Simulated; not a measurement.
# Simulated STM of Au(111)-c(4x2)-Na surface alloy

What would an STM show on Au(111)-c(4x2)-Na surface alloy at several biases?

Method: plane-wave DFT, PBE, built-in PAW, in the first sound run; inputs show where later runs differ.

## (1) Set-up

The cell holds 16 atoms: 15 Au and 1 Na. Its edges and angles: a = 5.770 Å, b = 4.997 Å, c = 24.847 Å, α = 90.0°, β = 90.0°, γ = 90.0°. Vacuum lies along c.

Coordinates:

```cif
data_structure
_symmetry_space_group_name_H-M 'P 1'
_symmetry_Int_Tables_number 1
_cell_length_a 5.7700
_cell_length_b 4.9970
_cell_length_c 24.8468
_cell_angle_alpha 90.000
_cell_angle_beta 90.000
_cell_angle_gamma 90.000
_cell_volume 716.39
loop_
_atom_site_label
_atom_site_type_symbol
_atom_site_fract_x
_atom_site_fract_y
_atom_site_fract_z
_atom_site_occupancy
Au1 Au 0.00000 0.00000 0.34210 1
Au2 Au 0.25000 0.50000 0.34210 1
Au3 Au 0.50000 0.00000 0.34210 1
Au4 Au 0.75000 0.50000 0.34210 1
Au5 Au 0.00000 0.66667 0.43690 1
Au6 Au 0.25000 0.16667 0.43690 1
Au7 Au 0.50000 0.66667 0.43690 1
Au8 Au 0.75000 0.16667 0.43690 1
Au9 Au 0.00000 0.33333 0.53171 1
Au10 Au 0.25000 0.83333 0.53171 1
Au11 Au 0.50000 0.33333 0.53171 1
Au12 Au 0.75000 0.83333 0.53171 1
Au13 Au 0.00000 0.00000 0.62651 1
Au14 Au 0.25000 0.50000 0.62651 1
Au15 Au 0.50000 0.00000 0.62651 1
Na16 Na 0.75000 0.50000 0.65790 1
```

## (2) Relaxing the slab

The structure is relaxed first, because levels and dipoles at a surface follow the positions of the outer atoms.

input.yaml reads:

```yaml
crystal:
  lattice:
    - [5.7699913345, 0.0, 0.0]
    - [0.0, 4.9969590753, 0.0]
    - [0.0, 0.0, 24.8467672949]
  atoms:
    - { symbol: Au, position: [0.0, 0.0, 0.3420968168] }
    - { symbol: Au, position: [0.25, 0.5, 0.3420968168] }
    - { symbol: Au, position: [0.5, 0.0, 0.3420968168] }
    - { symbol: Au, position: [0.75, 0.5, 0.3420968168] }
    - { symbol: Au, position: [0.0, 0.66666667, 0.4369014677] }
    - { symbol: Au, position: [0.25, 0.16666667, 0.4369014677] }
    - { symbol: Au, position: [0.5, 0.66666667, 0.4369014677] }
    - { symbol: Au, position: [0.75, 0.16666667, 0.4369014677] }
    - { symbol: Au, position: [0.0, 0.33333333, 0.5317061185] }
    - { symbol: Au, position: [0.25, 0.83333333, 0.5317061185] }
    - { symbol: Au, position: [0.5, 0.33333333, 0.5317061185] }
    - { symbol: Au, position: [0.75, 0.83333333, 0.5317061185] }
    - { symbol: Au, position: [0.0, 0.0, 0.6265107694] }
    - { symbol: Au, position: [0.25, 0.5, 0.6265107694] }
    - { symbol: Au, position: [0.5, 0.0, 0.6265107694] }
    - { symbol: Na, position: [0.75, 0.5, 0.6579031832] }
kpoints:
  mp_grid: { grid: [5, 6, 1] }
hamiltonian:
  xc: pbe
scf:
  occupations: { method: fermi_dirac, width: 0.1 }
  convergence: { dr2_threshold: 1.0e-08 }
efield:
  axis: 3
  dipole_correction: true
  ramp_position: 0.97
  ramp_width: 0.06
relax:
  f_tol: 0.015
  max_steps: 90
  constraints: [{ sites: [0, 1, 2, 3, 4, 5, 6, 7] }]
output:
  write_potential: true
  write_density: true
  volumetric_format: npy
```

Run with:

```
$ dft run input.yaml --threads 4 --pin off --max-ram 12288MiB --backend cpu --events-out ev --progress --plain --runs-dir out
```

Numbers of over 12 decimals in the logs are rounded to 6 here.

Log:

```text
Engine: dft, aarch64-unknown-linux-gnu
Pseudopotentials: kind: paw
Pseudopotential: Au, paw, valence charge 19, recommended cutoff 420 eV (normal), Au.paw
Pseudopotential: Na, paw, valence charge 9, recommended cutoff 420 eV (normal), Na.paw
Functional definition: PBE
  parameter kappa = 0.804
  parameter beta = 0.066725
  exchange = pbe_x(kappa = kappa, mu = beta*pi^2/3)
  correlation = pbe_c(beta = beta)
Crystal: 16 atoms, lattice volume = 716.392 Å³
Basis set: ecut = 420 eV, 14029 PW (Γ), exchange–correlation on 80×72×360 points (8 copies of the dense FFT grid, shifted against one another)
Bands: 177, of which v1, the nominal top of the filled ones, is band 147 counted from 1 (146 counted from 0)
Symmetry: 2 space group operations
Space group: Pm (ITA 6), of the structure as read, at distance tolerance 8.9e-5 Å
k-points: 12 of 30 (time reversal used)
Non-local potential: Au, projectors of the file, l = 0: 3, l = 1: 2, l = 2: 2, l = 3: 1
Non-local potential: Na, projectors of the file, l = 0: 3, l = 1: 2, l = 2: 1
PAW form: soft (Blöchl's): semilocal exchange-correlation on the pseudo side does not see the compensation charge
PAW one-centre angular grid: Au, 590 points (default); XC on 64 Gauss nodes
PAW one-centre angular grid: Na, 110 points (default); XC on 64 Gauss nodes
Initial density: superposition of atomic densities (neutral atoms: chi_scale 0, normalization atom), corrected by the library's trained network
Initial wavefunctions: pseudopotential atomic-orbital guess
Functional: x = pbe(κ = 0.804, μ = 0.219515), c = pbe(β = 0.066725)
SCF iter   1: F=—  HF=-198724.782546 eV  |F-HF|=—  |Δ(HF+E_count)|=         —  Δρ=2.69e-3  dr2=1.14e0  ethr=1.77e-3  p=0.108 e·Å  D=2.72e-2 V/Å  ΔV_dip=-0.68 eV  dr2_dipole=3.87e-1  V_vac-E_F(+/−)=3.97/4.65 eV  ⟨swp⟩=6.7  Hψ=8434  notcnv=0  defer=119
efield: sawtooth ramp at fractional position 0.9700 (set: `efield.ramp_position`, or a place that a band, a saddle search or an elastic batch's reference lends), width 0.0600; the density the first Hamiltonian is built on has a dipole p = 0.108 e·Å; the dipole correction subtracts the counter field D = 2.72e-2 V/Å, which shifts the + side's vacuum level by -0.68 eV against the − side's; the planar-averaged density in the ramp window peaks in size at 2.5e-5 e/Å³
preconditioner: auto → LDOS  [metal: Δε(μ)=0.008 eV  Ē_g=9.363 eV  σ=0.100 eV  W_gap=0.02  n_scr=148 (ndim 8)  ℏωp=18.2 eV  f_vac=0.572  D(μ)=6.59/eV (n_scr^D=26)  β→1.0]
SCF iter   2: F=—  HF=-198724.769085 eV  |F-HF|=—  |Δ(HF+E_count)|=   1.35e-2  Δρ=2.15e-3  dr2=7.70e-2  ethr=3.87e-4  p=0.185 e·Å  D=4.66e-2 V/Å  ΔV_dip=-1.16 eV  dr2_dipole=6.76e-3  V_vac-E_F(+/−)=3.97/5.13 eV  ⟨swp⟩=2.8  Hψ=3428  notcnv=0  defer=201
SCF iter   3: F=—  HF=-198724.756911 eV  |F-HF|=—  |Δ(HF+E_count)|=   1.22e-2  Δρ=7.12e-4  dr2=1.97e-2  ethr=2.62e-5  p=0.183 e·Å  D=4.63e-2 V/Å  ΔV_dip=-1.15 eV  dr2_dipole=4.87e-3  V_vac-E_F(+/−)=3.95/5.10 eV  ⟨swp⟩=2.0  Hψ=3168  notcnv=0  defer=201
SCF iter   4: F=—  HF=-198724.754845 eV  |F-HF|=—  |Δ(HF+E_count)|=   2.07e-3  Δρ=1.89e-4  dr2=6.26e-4  ethr=6.69e-6  p=0.192 e·Å  D=4.84e-2 V/Å  ΔV_dip=-1.20 eV  dr2_dipole=7.68e-5  V_vac-E_F(+/−)=3.95/5.15 eV  ⟨swp⟩=2.0  Hψ=2916  notcnv=0  defer=201
SCF iter   5: F=—  HF=-198724.754835 eV  |F-HF|=—  |Δ(HF+E_count)|=   9.30e-6  Δρ=5.77e-5  dr2=4.45e-5  ethr=2.13e-7  p=0.192 e·Å  D=4.85e-2 V/Å  ΔV_dip=-1.20 eV  dr2_dipole=7.75e-7  V_vac-E_F(+/−)=3.95/5.16 eV  ⟨swp⟩=2.2  Hψ=3032  notcnv=0  defer=201
SCF iter   6: F=—  HF=-198724.754754 eV  |F-HF|=—  |Δ(HF+E_count)|=   8.13e-5  Δρ=2.12e-5  dr2=3.41e-6  ethr=1.51e-8  p=0.192 e·Å  D=4.85e-2 V/Å  ΔV_dip=-1.20 eV  dr2_dipole=3.72e-9  V_vac-E_F(+/−)=3.95/5.16 eV  ⟨swp⟩=3.3  Hψ=3692  notcnv=0  defer=201
SCF iter   7: F=—  HF=-198724.754630 eV  |F-HF|=—  |Δ(HF+E_count)|=   1.24e-4  Δρ=6.14e-6  dr2=3.32e-7  ethr=1.16e-9  p=0.192 e·Å  D=4.84e-2 V/Å  ΔV_dip=-1.20 eV  dr2_dipole=4.05e-10  V_vac-E_F(+/−)=3.96/5.16 eV  ⟨swp⟩=2.2  Hψ=3139  notcnv=0  defer=198
SCF iter   8: F=—  HF=-198724.754631 eV  |F-HF|=—  |Δ(HF+E_count)|=   4.67e-7  Δρ=1.80e-6  dr2=3.80e-8  ethr=1.13e-10  p=0.192 e·Å  D=4.84e-2 V/Å  ΔV_dip=-1.20 eV  dr2_dipole=2.39e-10  V_vac-E_F(+/−)=3.96/5.16 eV  ⟨swp⟩=2.6  Hψ=2962  notcnv=0  defer=198
SCF iter   9: F=-198724.754631 eV  HF=-198724.754631 eV  |F-HF|=4.48e-8  |Δ(HF+E_count)|=   7.90e-8  Δρ=6.94e-7  dr2=5.65e-9  ethr=3.40e-12  p=0.192 e·Å  D=4.84e-2 V/Å  ΔV_dip=-1.20 eV  dr2_dipole=1.10e-10  V_vac-E_F(+/−)=3.96/5.16 eV  ⟨swp⟩=10.1  Hψ=14376  notcnv=0
SCF 1 converged in 9 iterations: F = -198724.754631 eV  dr2 = 5.65e-9
  greatest PAW one-centre occupation: 1.000 electrons in one spin orbital (limit 2), on the Au atom at site 11 (counted from 0), in its partial waves of l = 0
relax step   1: F+E_penalty+E_count = -198724.75463100 eV  Δ(F+E_penalty+E_count) = +0.000e0 eV  max|allowed force component| = 3.517e-1 eV/Å  Δτ_max = 0.0000 Å  (9 SCF iters, accepted)
Initial density: handed on by an earlier stage of this run
Initial wavefunctions: those handed on with the density
iter 1 solved again at ethr=5.97e-5 eV; its pass at ethr=3.10e-3 eV (dr2=1.75e-1 eV) is discarded
SCF iter   1: F=—  HF=-198724.903524 eV  |F-HF|=—  |Δ(HF+E_count)|=         —  Δρ=5.28e-3  dr2=1.66e-1  ethr=5.97e-5  p=0.192 e·Å  D=4.84e-2 V/Å  ΔV_dip=-1.20 eV  dr2_dipole=1.51e-4  V_vac-E_F(+/−)=3.98/5.19 eV  ⟨swp⟩=2.0  Hψ=8409  notcnv=0  defer=189
efield: sawtooth ramp at fractional position 0.9700 (set: `efield.ramp_position`, or a place that a band, a saddle search or an elastic batch's reference lends), width 0.0600; the density the first Hamiltonian is built on has a dipole p = 0.192 e·Å; the dipole correction subtracts the counter field D = 4.84e-2 V/Å, which shifts the + side's vacuum level by -1.20 eV against the − side's; the planar-averaged density in the ramp window peaks in size at 1.9e-5 e/Å³
preconditioner: auto → LDOS  [metal: Δε(μ)=0.081 eV  Ē_g=9.348 eV  σ=0.100 eV  W_gap=0.20  n_scr=148 (ndim 8)  ℏωp=18.2 eV  f_vac=0.566  D(μ)=6.17/eV (n_scr^D=18)  β→1.0]
SCF iter   2: F=—  HF=-198724.904508 eV  |F-HF|=—  |Δ(HF+E_count)|=   9.83e-4  Δρ=3.15e-3  dr2=2.28e-1  ethr=5.65e-5  p=0.208 e·Å  D=5.25e-2 V/Å  ΔV_dip=-1.30 eV  dr2_dipole=3.92e-2  V_vac-E_F(+/−)=3.88/5.18 eV  ⟨swp⟩=2.1  Hψ=3619  notcnv=0  defer=189
SCF iter   3: F=—  HF=-198724.861107 eV  |F-HF|=—  |Δ(HF+E_count)|=   4.34e-2  Δρ=6.04e-4  dr2=6.79e-3  ethr=5.65e-5  p=0.197 e·Å  D=4.98e-2 V/Å  ΔV_dip=-1.24 eV  dr2_dipole=2.19e-3  V_vac-E_F(+/−)=3.94/5.18 eV  ⟨swp⟩=2.1  Hψ=3276  notcnv=0  defer=189
[...]
SCF 3 converged in 7 iterations: F = -198724.884557 eV  dr2 = 6.85e-9
relax step   3: F+E_penalty+E_count = -198724.88455735 eV  Δ(F+E_penalty+E_count) = -2.382e-2 eV  max|allowed force component| = 8.836e-2 eV/Å  Δτ_max = 0.0735 Å  (7 SCF iters, accepted)
[...]
relax step   4: F+E_penalty+E_count = -198724.89010587 eV  Δ(F+E_penalty+E_count) = -5.549e-3 eV  max|allowed force component| = 1.942e-2 eV/Å  Δτ_max = 0.1400 Å  (8 SCF iters, accepted)
SCF iter   1: F=—  HF=-198724.890589 eV  |F-HF|=—  |Δ(HF+E_count)|=         —  Δρ=1.51e-4  dr2=2.59e-4  ethr=5.44e-7  p=0.244 e·Å  D=6.18e-2 V/Å  ΔV_dip=-1.53 eV  dr2_dipole=9.38e-5  V_vac-E_F(+/−)=3.64/5.18 eV  ⟨swp⟩=3.2  Hψ=4520  notcnv=0  defer=198
efield: sawtooth ramp at fractional position 0.9700 (set: `efield.ramp_position`, or a place that a band, a saddle search or an elastic batch's reference lends), width 0.0600; the density the first Hamiltonian is built on has a dipole p = 0.244 e·Å; the dipole correction subtracts the counter field D = 6.18e-2 V/Å, which shifts the + side's vacuum level by -1.53 eV against the − side's; the planar-averaged density in the ramp window peaks in size at 1.7e-5 e/Å³
preconditioner: auto → LDOS  [metal: Δε(μ)=0.048 eV  Ē_g=9.309 eV  σ=0.100 eV  W_gap=0.12  n_scr=148 (ndim 8)  ℏωp=18.2 eV  f_vac=0.564  D(μ)=6.13/eV (n_scr^D=18)  β→1.0]
SCF iter   2: F=—  HF=-198724.890586 eV  |F-HF|=—  |Δ(HF+E_count)|=   3.19e-6  Δρ=8.72e-5  dr2=1.24e-4  ethr=8.81e-8  p=0.240 e·Å  D=6.07e-2 V/Å  ΔV_dip=-1.51 eV  dr2_dipole=1.92e-5  V_vac-E_F(+/−)=3.67/5.18 eV  ⟨swp⟩=2.0  Hψ=3667  notcnv=0  defer=198
SCF iter   3: F=—  HF=-198724.890553 eV  |F-HF|=—  |Δ(HF+E_count)|=   3.25e-5  Δρ=3.40e-5  dr2=1.78e-5  ethr=4.23e-8  p=0.240 e·Å  D=6.06e-2 V/Å  ΔV_dip=-1.50 eV  dr2_dipole=1.24e-6  V_vac-E_F(+/−)=3.67/5.18 eV  ⟨swp⟩=2.2  Hψ=3163  notcnv=0  defer=198
SCF iter   4: F=—  HF=-198724.890373 eV  |F-HF|=—  |Δ(HF+E_count)|=   1.80e-4  Δρ=1.04e-5  dr2=1.12e-6  ethr=6.05e-9  p=0.239 e·Å  D=6.05e-2 V/Å  ΔV_dip=-1.50 eV  dr2_dipole=5.76e-8  V_vac-E_F(+/−)=3.68/5.18 eV  ⟨swp⟩=3.0  Hψ=3475  notcnv=0  defer=198
SCF iter   5: F=—  HF=-198724.890373 eV  |F-HF|=—  |Δ(HF+E_count)|=   2.24e-7  Δρ=2.00e-6  dr2=3.88e-8  ethr=3.80e-10  p=0.239 e·Å  D=6.04e-2 V/Å  ΔV_dip=-1.50 eV  dr2_dipole=1.18e-9  V_vac-E_F(+/−)=3.68/5.18 eV  ⟨swp⟩=2.4  Hψ=3258  notcnv=0  defer=198
SCF iter   6: F=—  HF=-198724.890373 eV  |F-HF|=—  |Δ(HF+E_count)|=   3.43e-8  Δρ=8.07e-7  dr2=1.02e-8  ethr=3.40e-12  p=0.239 e·Å  D=6.04e-2 V/Å  ΔV_dip=-1.50 eV  dr2_dipole=1.20e-13  V_vac-E_F(+/−)=3.68/5.18 eV  ⟨swp⟩=10.1  Hψ=14395  notcnv=0
SCF iter   7: F=-198724.890373 eV  HF=-198724.890373 eV  |F-HF|=3.70e-9  |Δ(HF+E_count)|=   1.06e-8  Δρ=2.72e-7  dr2=1.09e-9  ethr=3.40e-12  p=0.239 e·Å  D=6.04e-2 V/Å  ΔV_dip=-1.50 eV  dr2_dipole=9.66e-12  V_vac-E_F(+/−)=3.68/5.18 eV  ⟨swp⟩=9.1  Hψ=13092  notcnv=0
SCF 5 converged in 7 iterations: F = -198724.890373 eV  dr2 = 1.09e-9
relax step   5: F+E_penalty+E_count = -198724.89037305 eV  Δ(F+E_penalty+E_count) = -2.672e-4 eV  max|allowed force component| = 1.440e-3 eV/Å  Δτ_max = 0.0193 Å  (7 SCF iters, accepted)
NSCF: frozen V_eff on 12 k-points
the band table was solved once a step of the walk had ended and its energy, with any forces and stress, was formed, with the checks that follow a solve (10333 applications of the Hamiltonian). They found nothing against the state; the energy, forces and stress were not computed again (output.eigenvalues in the input reference)
WARN: The output density's exchange-correlation potential varies sharply where the density is thin. Do not read a vacuum level from v_tot or v_xc, or from such a field of the output density. On a cell that repeats whose density bears no net charge and no dipole along the vacuum's axis use v_es (v_loc + v_h of the components); under efield.dipole_correction with no amplitude use v_es + v_field, which holds any externa [...]
SCF converged after 7 iterations
Free energy (F): -198724.890373 eV
Harris-Foulkes:  -198724.890373 eV  (|F-HF|=3.70e-9)
Internal energy: -198724.694738 eV  (E = F + TS)
E sigma→0 (E₀):  -198724.792555 eV
Entropy (-TS):   -0.195635 eV (-12.227 meV/atom)
Fermi energy:    4.693759 eV
Dipole field:    D = 0.060401 V/Å  (p = 0.239130 e·Å, saw-weighted, corrected)
Work function:   Φ+ = 3.6772 eV   Φ− = 5.1779 eV
Levels:          The Fermi level and band energies are counted from a zero that moves with the ramp; work functions are not
--- Per-component energies (eV) ---
  E_band       = -7758.109116
  E_kinetic    = 9187.645181
  E_local      = -459225.796457  (includes V_loc(G=0)·N_el)
  E_nonlocal   = 1228.966182
  E_hartree    = 225340.145736
  E_xc         = -3452.768428
  E_vxc        = -4169.302517  (∫ρ·V_xc dr)
  E_paw        = -145865.496037  (= ΣΔE_a)
  E_vpaw       = -5467.306636  (= ΣTr[D̂ρ^β])
  E_aug_tail   = 0.021699  (compensation charges beyond the density's cutoff)
  E_efield     = 0.007222  (sawtooth field / dipole correction)
  E_vefield    = 7.370953  (∫n·V_field dr)
  E_ewald      = 174062.580164
  E_smearing   = -0.195635  (= −TS)
  E_closure    = 0.000000  (closes the sum)
  Σ components = -198724.890373   (vs F -198724.890373, Δ=0.00e0)
--- Forces (eV/Å), atoms counted from 1 ---
  atom   1  Au     0.02943814    -0.00160081    -0.50085952
  atom   2  Au     0.00000000     0.00102784    -0.48991075
  atom   3  Au    -0.02943814    -0.00160081    -0.50085952
  atom   4  Au     0.00000000     0.00221403    -0.50298674
  atom   5  Au    -0.07407782     0.00664147     0.50460679
  atom   6  Au     0.00000000     0.00002352     0.47437963
  atom   7  Au     0.07407782     0.00664147     0.50460679
  atom   8  Au     0.00000000    -0.01609509     0.51241296
  atom   9  Au    -0.00041699     0.00054107    -0.00006463
  atom  10  Au     0.00000000     0.00038918    -0.00018270
  atom  11  Au     0.00041699     0.00054107    -0.00006463
  atom  12  Au     0.00000000    -0.00008574    -0.00083201
  atom  13  Au    -0.00136567     0.00071898     0.00064585
  atom  14  Au     0.00000000    -0.00032581    -0.00009544
  atom  15  Au     0.00136567     0.00071898     0.00064585
  atom  16  Na     0.00000000     0.00025840    -0.00144048
  max |Σ_I F_I| component: 7.74e-6 eV/Å
--- Band table (eV; the first three rows and the last of 12) ---
  k-point 0: bands = [... 143 lower, 4.5724, 4.7266, 4.7732, 4.8052, 5.1030, 5.4476, 5.7918, 6.1169, ... 26 higher]
  k-point 1: bands = [... 143 lower, 3.7389, 3.9332, 4.6773, 4.7653, 5.0739, 5.2979, 5.4296, 5.6091, ... 26 higher]
  k-point 2: bands = [... 143 lower, 3.0685, 4.0697, 4.4156, 4.7661, 4.7852, 5.3695, 5.4416, 6.0464, ... 26 higher]
  k-point 11: bands = [... 143 lower, 3.1884, 3.1922, 3.3595, 3.5521, 3.9316, 4.1646, 4.5840, 5.1127, ... 26 higher]
--- Relaxed structure (5 steps of the walk, 5 accepted, 0 SCFs on fresh bases) ---
  F+E_penalty+E_count = -198724.89037305 eV   max|allowed force component| = 1.440e-3 eV/Å
  atoms:
    - { symbol: Au, position: [0.0, 0.0, 0.3420968168] }
    - { symbol: Au, position: [0.25, 0.500000, 0.3420968168] }
    - { symbol: Au, position: [0.5, 0.0, 0.3420968168] }
    - { symbol: Au, position: [0.75, 0.500000, 0.3420968168] }
    - { symbol: Au, position: [0.0, 0.666667, 0.436901] }
    - { symbol: Au, position: [0.25, 0.166667, 0.436901] }
    - { symbol: Au, position: [0.5, 0.666667, 0.436901] }
    - { symbol: Au, position: [0.75, 0.166667, 0.436901] }
    - { symbol: Au, position: [-0.00314312, 0.335749, 0.535943] }
    - { symbol: Au, position: [0.25, 0.831069, 0.534038] }
    - { symbol: Au, position: [0.503143, 0.335749, 0.535943] }
    - { symbol: Au, position: [0.75, 0.832087, 0.537781] }
    - { symbol: Au, position: [0.000750891, 0.00517482, 0.633141] }
    - { symbol: Au, position: [0.25, 0.505788, 0.633822] }
    - { symbol: Au, position: [0.499249, 0.00517482, 0.633141] }
    - { symbol: Na, position: [0.75, 0.504803, 0.673550] }
```

Elapsed: 3.2 min, on 4 threads of Arm Neoverse V2, shared host; peak memory 2.9 GiB.

The steps of the relaxation:

```
step  energy less that of the first step (eV)  largest force component (eV/Å)
   1                                   0.0000                          0.3517
   2                                  -0.1061                          0.2730
   3                                  -0.1299                          0.0884
   4                                  -0.1355                          0.0194
   5                                  -0.1357                          0.0014
```

The run keeps the 2 symmetry operations that it works with, so distortions that break them were not tested.

The atoms that moved most (Å):

```
atom      dx      dy     dz  length
Na16   0.000   0.024  0.389   0.390
Au14   0.000   0.029  0.182   0.184
Au13   0.004   0.026  0.165   0.167
Au15  -0.004   0.026  0.165   0.167
Au12   0.000  -0.006  0.151   0.151
 Au9  -0.018   0.012  0.105   0.108
Au11   0.018   0.012  0.105   0.108
Au10   0.000  -0.011  0.058   0.059
```

This step gave:

* energy at zero smearing: -198724.7926 eV
* work function, upper face: 3.677 eV
* work function, lower face: 5.178 eV
* dipole along the normal: 0.2391 e·Å
* step between the vacuum levels: -1.501 eV

The relaxation took 5 steps and lowered the energy by 0.14 eV; the largest force on the free atoms ends at 0.0014 eV/Å.

The work function of the upper face is 3.68 eV.

[end of part 1 of 3]

[Logs are printed without paths, hosts, clocks, repeated set-up lines and the standing remarks that a program may print on its own settings, such as how far it seeks lower states.]

[Hosts, paths, dates, database ids (printed as entryN), source tags and the programs' standing remarks are cut or masked in the printed files.]
